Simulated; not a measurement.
# Photoemission of amorphous SiO, part 5 of 7

Wanted: XPS lines and valence band of amorphous SiO, from a random start taken through short hot and cool dynamics.

DFT, PBE, plane-wave PAW, scalar-relativistic; PAW set soft_1.

So far. Step 5 (Dynamics at 300 K): Beyond half the shortest lattice vector, 4.5 Å, g(r) counts periodic images.

**6. Relaxation**

The quenched cell is relaxed to a local minimum.

The input, input.yaml:

```yaml
crystal:
  lattice:
    - [8.9421172301, 0.0, 0.0]
    - [0.0, 8.9421172301, 0.0]
    - [0.0, 0.0, 8.9421172301]
  atoms:
    - { symbol: Si, position: [0.5509595142, 1.0895282847, 0.5294053654] }
    - { symbol: Si, position: [0.4009779465, 0.2876590773, 0.3266950281] }
    - { symbol: Si, position: [0.5910926474, 0.0711597538, -0.1067157507] }
    - { symbol: Si, position: [0.7473298405, 0.8023609304, -0.0243661388] }
    - { symbol: Si, position: [0.8513698822, 0.2302588765, 0.2229564917] }
    - { symbol: Si, position: [0.8280498445, 0.0070191299, 0.8428030413] }
    - { symbol: Si, position: [0.6395840504, 1.292515405, 0.0483553768] }
    - { symbol: Si, position: [1.0351580365, 1.2671027653, -0.0719935304] }
    - { symbol: Si, position: [0.510464439, 0.6808350971, 0.1113195803] }
    - { symbol: Si, position: [0.663648627, 0.3586889955, 0.7460649896] }
    - { symbol: Si, position: [0.0442390993, 0.5037393957, 0.6752211298] }
    - { symbol: Si, position: [0.3388359667, 0.7574957251, 0.3281221414] }
    - { symbol: Si, position: [0.4383979989, 0.8656460196, 0.9111343809] }
    - { symbol: Si, position: [1.2048182209, 0.9913813695, 0.8355212547] }
    - { symbol: Si, position: [0.8426342532, 0.7096443014, 0.5108292566] }
    - { symbol: Si, position: [-0.1284325974, -0.0295628435, 0.4275603441] }
    - { symbol: Si, position: [0.5430756343, 0.6702852845, 0.6520658696] }
    - { symbol: Si, position: [0.3059557348, 0.5148110341, 0.4266007028] }
    - { symbol: Si, position: [-0.0106016045, 0.8071790485, -0.1456976323] }
    - { symbol: Si, position: [0.2039744732, 1.0326157339, 0.4909311286] }
    - { symbol: Si, position: [0.8300512221, 0.426111328, 0.5321437716] }
    - { symbol: O, position: [0.9012681128, 0.1853508555, -0.1661332219] }
    - { symbol: O, position: [0.0714398261, 0.420174789, 0.8360020186] }
    - { symbol: O, position: [0.8594773623, 0.0477635755, 0.2554790595] }
    - { symbol: O, position: [0.2017873178, 0.4848695685, 0.5765145128] }
    - { symbol: O, position: [-0.0057199384, 0.6929470883, 0.6609476681] }
    - { symbol: O, position: [0.2750465461, 1.1438883912, 0.3613761957] }
    - { symbol: O, position: [0.5632991151, 0.5145015926, 0.7467347589] }
    - { symbol: O, position: [-0.0119998432, 0.276822477, 0.1000332887] }
    - { symbol: O, position: [0.0209104782, 1.0410369761, 0.5006668728] }
    - { symbol: O, position: [0.2252122725, 0.8527524055, 0.454378009] }
    - { symbol: O, position: [0.5574441427, 0.2043717571, 0.7291352374] }
    - { symbol: O, position: [0.4625536344, 0.6320355137, 0.4790363092] }
    - { symbol: O, position: [0.2433643796, 1.0707901438, 0.6690814772] }
    - { symbol: O, position: [0.4887659437, 1.3029253257, 0.1666873191] }
    - { symbol: O, position: [0.5448670854, 0.2580036498, 0.4438419383] }
    - { symbol: O, position: [0.7418525091, 1.0594656892, 0.5167534272] }
    - { symbol: O, position: [-0.1290902585, 0.3325534511, 0.3763571535] }
    - { symbol: O, position: [0.6930630789, 0.7101196061, 0.1472572619] }
    - { symbol: O, position: [0.4261410928, 0.7794717142, 0.7406772576] }
    - { symbol: O, position: [0.6961476417, 0.7559160222, 0.6091990633] }
    - { symbol: O, position: [1.1651999274, 1.1475144952, 0.9216338263] }
kpoints:
  mp_grid: { grid: [2, 2, 2] }
scf:
  occupations: { method: fermi_dirac, width: 0.03 }
  n_extra_bands: 29
hamiltonian:
  xc: pbe
  pseudopotentials: { kind: paw, paw: { folder: soft_1 } }
output:
  forces: true
relax:
  f_tol: 0.05
  max_steps: 60
```

Command:

```bash
$ dft run input.yaml --threads 8 --pin off --max-ram 23552MiB --backend cpu --events-out ev --progress --plain --runs-dir out
```

Numbers of over 12 decimals in the logs are rounded to 6 here.

Output:

```text
[...]
Crystal: 42 atoms, lattice volume = 715.025 Å³
Basis set: ecut = 420 eV, 13949 PW (Γ), exchange–correlation on 120×120×120 points (8 copies of the dense FFT grid, shifted against one another)
Bands: 134, of which v1, the nominal top of the filled ones, is band 105 counted from 1 (104 counted from 0)
Symmetry: 1 space group operations
[...]
k-points: 8
[...]
SCF iter   1: F=—  HF=-25296.698574 eV  |F-HF|=—  |Δ(HF+E_count)|=         —  Δρ=7.12e-2  dr2=6.82e1  ethr=3.10e-3  ⟨swp⟩=8.6  Hψ=5928  notcnv=0  defer=90
[...]
SCF iter   9: F=-25281.468712 eV  HF=-25281.468712 eV  |F-HF|=6.04e-7  |Δ(HF+E_count)|=   2.09e-5  Δρ=4.48e-5  dr2=1.34e-5  ethr=2.98e-8  ⟨swp⟩=4.0  Hψ=3473  notcnv=0
SCF 1 converged in 9 iterations: F = -25281.468712 eV  dr2 = 1.34e-5
[...]
relax step   1: F+E_penalty+E_count = -25281.46871217 eV  Δ(F+E_penalty+E_count) = +0.000e0 eV  max|allowed force component| = 1.784e0 eV/Å  Δτ_max = 0.0000 Å  (9 SCF iters, dr2 threshold 6.25e-5 eV, accepted)
[...]
SCF iter   6: F=-25282.700693 eV  HF=-25282.700674 eV  |F-HF|=1.88e-5  |Δ(HF+E_count)|=   5.08e-5  Δρ=8.06e-5  dr2=5.90e-5  ethr=4.76e-8  ⟨swp⟩=3.0  Hψ=4361  notcnv=0
SCF 2 converged in 6 iterations: F = -25282.700693 eV  dr2 = 5.90e-5
[...]
relax step   2: F+E_penalty+E_count = -25282.70069284 eV  Δ(F+E_penalty+E_count) = -1.232e0 eV  max|allowed force component| = 1.280e0 eV/Å  Δτ_max = 0.1957 Å  (6 SCF iters, dr2 threshold 1.00e-4 eV, accepted)
SCF iter   1: F=—  HF=-25283.449468 eV  |F-HF|=—  |Δ(HF+E_count)|=         —  Δρ=9.54e-3  dr2=4.78e-1  ethr=2.02e-3  ⟨swp⟩=5.4  Hψ=4057  notcnv=0  defer=43
[...]
SCF iter   7: F=-25283.369269 eV  HF=-25283.369265 eV  |F-HF|=4.34e-6  |Δ(HF+E_count)|=   7.65e-6  Δρ=2.87e-5  dr2=9.48e-6  ethr=3.94e-8  ⟨swp⟩=4.0  Hψ=3480  notcnv=0
SCF 3 converged in 7 iterations: F = -25283.369269 eV  dr2 = 9.48e-6
relax step   3: F+E_penalty+E_count = -25283.36926908 eV  Δ(F+E_penalty+E_count) = -6.686e-1 eV  max|allowed force component| = 8.682e-1 eV/Å  Δτ_max = 0.2000 Å  (7 SCF iters, dr2 threshold 1.00e-4 eV, accepted)
[... from here on, the SCF cycles and remarks between the steps are left out ...]
relax step   4: F+E_penalty+E_count = -25283.62460776 eV  Δ(F+E_penalty+E_count) = -2.553e-1 eV  max|allowed force component| = 3.737e-1 eV/Å  Δτ_max = 0.1944 Å  (6 SCF iters, dr2 threshold 1.00e-4 eV, accepted)
relax step   5: F+E_penalty+E_count = -25283.72522833 eV  Δ(F+E_penalty+E_count) = -1.006e-1 eV  max|allowed force component| = 4.301e-1 eV/Å  Δτ_max = 0.2000 Å  (7 SCF iters, dr2 threshold 2.59e-5 eV, accepted)
relax step   6: F+E_penalty+E_count = -25283.76365354 eV  Δ(F+E_penalty+E_count) = -3.843e-2 eV  max|allowed force component| = 1.893e-1 eV/Å  Δτ_max = 0.1319 Å  (6 SCF iters, dr2 threshold 3.43e-5 eV, accepted)
relax step   7: F+E_penalty+E_count = -25283.73786675 eV  Δ(F+E_penalty+E_count) = +2.579e-2 eV  max|allowed force component| = 3.754e-1 eV/Å  Δτ_max = 0.2000 Å  (7 SCF iters, dr2 threshold 6.94e-6 eV, rejected (line search))
relax step   8: F+E_penalty+E_count = -25283.80354693 eV  Δ(F+E_penalty+E_count) = -3.989e-2 eV  max|allowed force component| = 1.101e-1 eV/Å  Δτ_max = 0.0977 Å  (9 SCF iters, accepted)
relax step   9: F+E_penalty+E_count = -25283.80777840 eV  Δ(F+E_penalty+E_count) = -4.231e-3 eV  max|allowed force component| = 8.200e-2 eV/Å  Δτ_max = 0.0242 Å  (8 SCF iters, accepted)
relax step  10: F+E_penalty+E_count = -25283.80452456 eV  Δ(F+E_penalty+E_count) = +3.254e-3 eV  max|allowed force component| = 1.320e-1 eV/Å  Δτ_max = 0.1500 Å  (9 SCF iters, rejected (line search))
SCF iter   1: F=—  HF=-25283.817143 eV  |F-HF|=—  |Δ(HF+E_count)|=         —  Δρ=2.10e-3  dr2=2.08e-2  ethr=9.51e-5  ⟨swp⟩=4.9  Hψ=2601  notcnv=0  defer=171
[...]
SCF iter   9: F=-25283.814081 eV  HF=-25283.814081 eV  |F-HF|=5.18e-9  |Δ(HF+E_count)|=   8.17e-8  Δρ=2.16e-6  dr2=3.47e-8  ethr=4.76e-11  ⟨swp⟩=4.9  Hψ=3465  notcnv=0
SCF 11 converged in 9 iterations: F = -25283.814081 eV  dr2 = 3.47e-8
relax step  11: F+E_penalty+E_count = -25283.81408078 eV  Δ(F+E_penalty+E_count) = -6.302e-3 eV  max|allowed force component| = 4.578e-2 eV/Å  Δτ_max = 0.0593 Å  (9 SCF iters, accepted)
SCF converged after 9 iterations
Free energy (F): -25283.814081 eV
[...]
Internal energy: -25283.813260 eV  (E = F + TS)
E sigma→0 (E₀):  -25283.813670 eV
Entropy (-TS):   -0.000821 eV (-0.020 meV/atom)
Fermi energy:    4.881705 eV
[...]
--- Forces (eV/Å), atoms counted from 1 ---
  atom   1  Si     0.00709995    -0.00026788     0.00798664
  atom   2  Si     0.00099568    -0.02993542     0.01930617
  atom   3  Si     0.00938578     0.01757717    -0.02135693
  atom   4  Si     0.00839039     0.02861504    -0.00773475
  atom   5  Si    -0.00196117     0.00479024    -0.00383424
  atom   6  Si     0.02014152    -0.03549795     0.02769217
  atom   7  Si    -0.02014061    -0.00123788     0.01713990
  atom   8  Si    -0.01593395    -0.00132027     0.00325121
  atom   9  Si    -0.02931644     0.00461504     0.00543338
  atom  10  Si     0.00931843     0.00548271    -0.00742016
  atom  11  Si    -0.00070170    -0.01069292    -0.01511417
  atom  12  Si    -0.01509969    -0.01068102     0.04158429
  atom  13  Si     0.00293801    -0.02401084    -0.00503004
  atom  14  Si    -0.01279269     0.00736786    -0.01209038
  atom  15  Si     0.02009177    -0.00438540     0.00485747
  atom  16  Si     0.01580029     0.01386586    -0.00796304
  atom  17  Si    -0.02414804    -0.02023063    -0.01281276
  atom  18  Si    -0.02553681    -0.02107200    -0.02690921
  atom  19  Si    -0.00730271     0.00637283    -0.01623150
  atom  20  Si     0.00443324     0.00122320     0.01071201
  atom  21  Si    -0.01674167     0.00465342     0.00755498
  atom  22  O     -0.01092115     0.00253671     0.00672517
  atom  23  O      0.00824966     0.00689898    -0.00014097
  atom  24  O     -0.00693732    -0.03399085     0.01773410
  atom  25  O      0.01034472     0.02093313     0.00964014
  atom  26  O     -0.00326015     0.01588609     0.00676620
  atom  27  O      0.00337697    -0.00310382     0.03796434
  atom  28  O      0.00619233     0.01883243     0.01273773
  atom  29  O      0.00219732    -0.01073639     0.00626370
  atom  30  O     -0.00886228     0.00274884    -0.02607350
  atom  31  O      0.02173570     0.02634312    -0.04577849
  atom  32  O     -0.01926705    -0.02054752    -0.00271770
  atom  33  O      0.01954595     0.02019542     0.02122011
  atom  34  O      0.00077325    -0.02168301    -0.00692942
  atom  35  O      0.01171084    -0.00648342    -0.02858220
  atom  36  O     -0.01728809     0.01000826    -0.01806601
  atom  37  O     -0.00373594     0.00680246    -0.00400820
  atom  38  O      0.01400091     0.00152464    -0.00204051
  atom  39  O      0.02759182     0.00891487    -0.00826503
  atom  40  O     -0.00692168     0.00620560    -0.00575190
  atom  41  O      0.00883350     0.01216923     0.00921853
  atom  42  O      0.01374128     0.00132007     0.01113639
  max |Σ_I F_I| component: 7.35e-5 eV/Å
--- Relaxed structure (11 steps of the walk, 9 accepted, 0 SCFs on fresh bases) ---
  F+E_penalty+E_count = -25283.81408078 eV   max|allowed force component| = 4.578e-2 eV/Å
  atoms:
    - { symbol: Si, position: [0.568348, 1.084953, 0.542876] }
    - { symbol: Si, position: [0.410034, 0.285637, 0.334414] }
    - { symbol: Si, position: [0.584446, 0.071458, -0.121481] }
    - { symbol: Si, position: [0.775745, 0.803801, 0.00177063] }
    - { symbol: Si, position: [0.838060, 0.242518, 0.208222] }
    - { symbol: Si, position: [0.827063, 0.00933166, 0.849439] }
    - { symbol: Si, position: [0.617360, 1.270743, 0.050983] }
    - { symbol: Si, position: [1.033551, 1.263822, -0.077423] }
    - { symbol: Si, position: [0.528389, 0.693968, 0.113821] }
    - { symbol: Si, position: [0.652793, 0.369039, 0.759934] }
    - { symbol: Si, position: [0.043493, 0.489153, 0.660729] }
    - { symbol: Si, position: [0.365919, 0.748376, 0.323367] }
    - { symbol: Si, position: [0.426049, 0.867057, 0.922311] }
    - { symbol: Si, position: [1.208531, 0.986829, 0.835371] }
    - { symbol: Si, position: [0.839943, 0.709427, 0.528941] }
    - { symbol: Si, position: [-0.126728, -0.016781, 0.429929] }
    - { symbol: Si, position: [0.522963, 0.662612, 0.657659] }
    - { symbol: Si, position: [0.304690, 0.515288, 0.415291] }
    - { symbol: Si, position: [-0.00702874, 0.814644, -0.146295] }
    - { symbol: Si, position: [0.218725, 1.029182, 0.484561] }
    - { symbol: Si, position: [0.830213, 0.432176, 0.522941] }
    - { symbol: O, position: [0.899073, 0.184019, -0.173247] }
    - { symbol: O, position: [0.072267, 0.420770, 0.830987] }
    - { symbol: O, position: [0.847653, 0.063574, 0.262690] }
    - { symbol: O, position: [0.200663, 0.487751, 0.565837] }
    - { symbol: O, position: [-0.017014, 0.677396, 0.674561] }
    - { symbol: O, position: [0.278094, 1.161592, 0.371401] }
    - { symbol: O, position: [0.520999, 0.494418, 0.725814] }
    - { symbol: O, position: [-0.021848, 0.292783, 0.095485] }
    - { symbol: O, position: [0.037579, 1.037173, 0.481623] }
    - { symbol: O, position: [0.258744, 0.865478, 0.414709] }
    - { symbol: O, position: [0.563286, 0.198988, 0.720994] }
    - { symbol: O, position: [0.448408, 0.637277, 0.485214] }
    - { symbol: O, position: [0.253473, 1.046403, 0.663103] }
    - { symbol: O, position: [0.461974, 1.291291, 0.157295] }
    - { symbol: O, position: [0.557743, 0.243204, 0.433577] }
    - { symbol: O, position: [0.757515, 1.066548, 0.544083] }
    - { symbol: O, position: [-0.144277, 0.349700, 0.358104] }
    - { symbol: O, position: [0.709015, 0.747913, 0.169543] }
    - { symbol: O, position: [0.418884, 0.764487, 0.761715] }
    - { symbol: O, position: [0.684446, 0.739519, 0.626597] }
    - { symbol: O, position: [1.173378, 1.146233, 0.927170] }
```

Wall time 67 s (8 threads of Arm Neoverse V2, shared host); peak memory 3.3 GiB.

The steps of the relaxation:

```tsv
step	energy less that of the first step (eV)	largest force component (eV/Å)
1	0.0000	1.7841
2	-1.2320	1.2805
3	-1.9006	0.8682
4	-2.1559	0.3737
5	-2.2565	0.4301
6	-2.2949	0.1893
7	-2.2692	0.3754
8	-2.3348	0.1101
9	-2.3391	0.0820
10	-2.3358	0.1320
11	-2.3454	0.0458
```

Relaxation steps 7, 10 were tried and not accepted.

The atoms that moved most (Å):

```tsv
atom	dx	dy	dz	length
O31	0.300	0.114	-0.355	0.478
O28	-0.378	-0.180	-0.187	0.459
O39	0.143	0.338	0.199	0.417
Si4	0.254	0.013	0.234	0.345
O37	0.140	0.063	0.244	0.289
Si7	-0.199	-0.195	0.023	0.279
O35	-0.240	-0.104	-0.084	0.274
O38	-0.136	0.153	-0.163	0.262
```

This step gave:

| Property | Result |
| --- | --- |
| free energy | -25283.8141 eV |
| energy at zero smearing | -25283.8137 eV |
| smearing term TS | 8.21e-4 eV |
| Fermi energy | 4.882 eV |
| gap by band count | 0.3103 eV |

The relaxation ends 56 meV an atom lower, with a largest force component of 0.046 eV/Å.

(Part 5 of 7 ends here.)

[Logs are printed without paths, hosts, clocks, repeated set-up lines and the standing remarks that a program may print on its own settings, such as how far it seeks lower states.]

[Hosts, paths, dates, database ids (printed as entryN), source tags and the programs' standing remarks are cut or masked in the printed files.]

[Maps of the electrostatic potential energy from the program leave out the sawtooth potential of an applied field or a dipole correction, so their vacuum need not be flat; work functions include it.]
